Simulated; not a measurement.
Entries from a set of simulations; values are calculated unless marked as measured.

## Electronic structure of twisted Ti3C2O2 MXene bilayer, 53.99° (1274 atoms)

The cell holds 1274 atoms: 546 Ti, 364 C and 364 O. Cell: a = 29.000 Å, b = 29.000 Å, c = 28.520 Å, α = 90.0°, β = 90.0°, γ = 120.0°. It derives from Ti3C2O2 (Ti3C2O2 MXene). Ti3C2O2 MXene (a = 3.04 A) under Ti3C2O2 MXene (a = 3.04 A), bilayer, commensurate cell of 91 unit cells a layer, twist 53.99 deg; facing atoms 2.72 A apart; 12 A of vacuum; flat layers, displaced by a Gaussian of 0.01 A. Regions: layer 1, 637 atoms (273 Ti, 182 C and 182 O); layer 2, 637 atoms (273 Ti, 182 C and 182 O). Vacuum lies along c.

* method: Kohn-Sham DFT, LDA, PAW (set soft_2), localised support functions (medium)
* program: unnamed code
* settings: cutoff 464 eV, 1×1×1 k-mesh, Gaussian occupations, smearing width 0.05 eV, threads 32, outputs asked (forces), repeats 1×1×1, support accuracy medium, density matrix full, support spacing 0.183426 Å, support radius 3.49412 Å
* cost: 1 run, 61 s in all on 1 × NVIDIA GB200 with 32 threads of Arm Neoverse V2, shared host (the runs of this entry)
* notes: This run has no spin polarisation, although Ti can carry a moment. One k-point samples the zone, so gaps and level spacings can miss the band edges. The program’s warnings: band table not solved further and symmetry auto disabled. The geometry was built by rule, was displaced at random and isn’t relaxed at this level: its force components are 0.33 eV/Å r.m.s. The functional has no dispersion term, which matters for the binding between molecules or layers, where LDA binds through overlap of densities alone. Beside vacuum, support functions can miss their usual error bounds without a warning. The main run has no spin polarisation, so moments on Ti can’t form in it, and no Hubbard term.
* free energy per atom: -1279.2338 eV/atom
* r.m.s. force component: 0.3326 eV/Å
* wall time of the 1 DFT run: 61 s

19 levels are partly filled, by over 2 % (at Γ alone): no clear gap opens at this level. Levels of broken or missing bonds inside a gap of the host would look the same. With the cutoffs above, all C atoms have 6, all O atoms have 3 and all Ti atoms have 6 bonded neighbours.

**Electronic structure of twisted Ti3C2O2 MXene bilayer, 54.91° (1778 atoms)**

The cell holds 1778 atoms: 762 Ti, 508 C and 508 O. Its edges and angles: a = 34.259 Å, b = 34.259 Å, c = 28.520 Å, α = 90.0°, β = 90.0°, γ = 120.0°. It derives from Ti3C2O2 (Ti3C2O2 MXene). Ti3C2O2 MXene (a = 3.04 A) under Ti3C2O2 MXene (a = 3.04 A), bilayer, commensurate cell of 127 unit cells a layer, twist 54.91 deg; facing atoms 2.72 A apart; 12 A of vacuum; flat layers, displaced by a Gaussian of 0.01 A. Regions: layer 1, 889 atoms (381 Ti, 254 C and 254 O); layer 2, 889 atoms (381 Ti, 254 C and 254 O). Vacuum lies along c.

| Property | Result |
| --- | --- |
| method | Kohn-Sham DFT, LDA, PAW (set soft_2), localised support functions (medium) |
| program | unnamed code |
| settings | cutoff 464 eV, 1×1×1 k-mesh, Gaussian occupations, smearing width 0.05 eV, threads 32, outputs asked (forces), repeats 1×1×1, support accuracy medium, density matrix full, support spacing 0.183426 Å, support radius 3.49458 Å |
| cost | 1 run, 1.7 min in all on 1 × NVIDIA GB200 with 32 threads of Arm Neoverse V2, shared host (the runs of this entry) |
| notes | This run has no spin polarisation, although Ti can carry a moment. One k-point samples the zone, so gaps and level spacings can miss the band edges. The program’s warnings: band table not solved further and symmetry auto disabled. The geometry was built by rule, was displaced at random and isn’t relaxed at this level: its force components are 0.33 eV/Å r.m.s. The functional has no dispersion term, which matters for the binding between molecules or layers, where LDA binds through overlap of densities alone. Beside vacuum, support functions can miss their usual error bounds without a warning. The main run has no spin polarisation, so moments on Ti can’t form in it, and no Hubbard term. |
| free energy per atom | -1279.2334 eV/atom |
| r.m.s. force component | 0.3296 eV/Å |
| wall time of the 1 DFT run | 1.7 min |

22 levels are partly filled, by over 2 % (at Γ alone): no clear gap opens at this level. Levels of broken or missing bonds inside a gap of the host would look the same. By these cutoffs all C atoms have 6, all O atoms have 3 and all Ti atoms have 6 bonded neighbours.

[Hosts, paths, dates, database ids (printed as entryN), source tags and the programs' standing remarks are cut or masked in the printed files.]
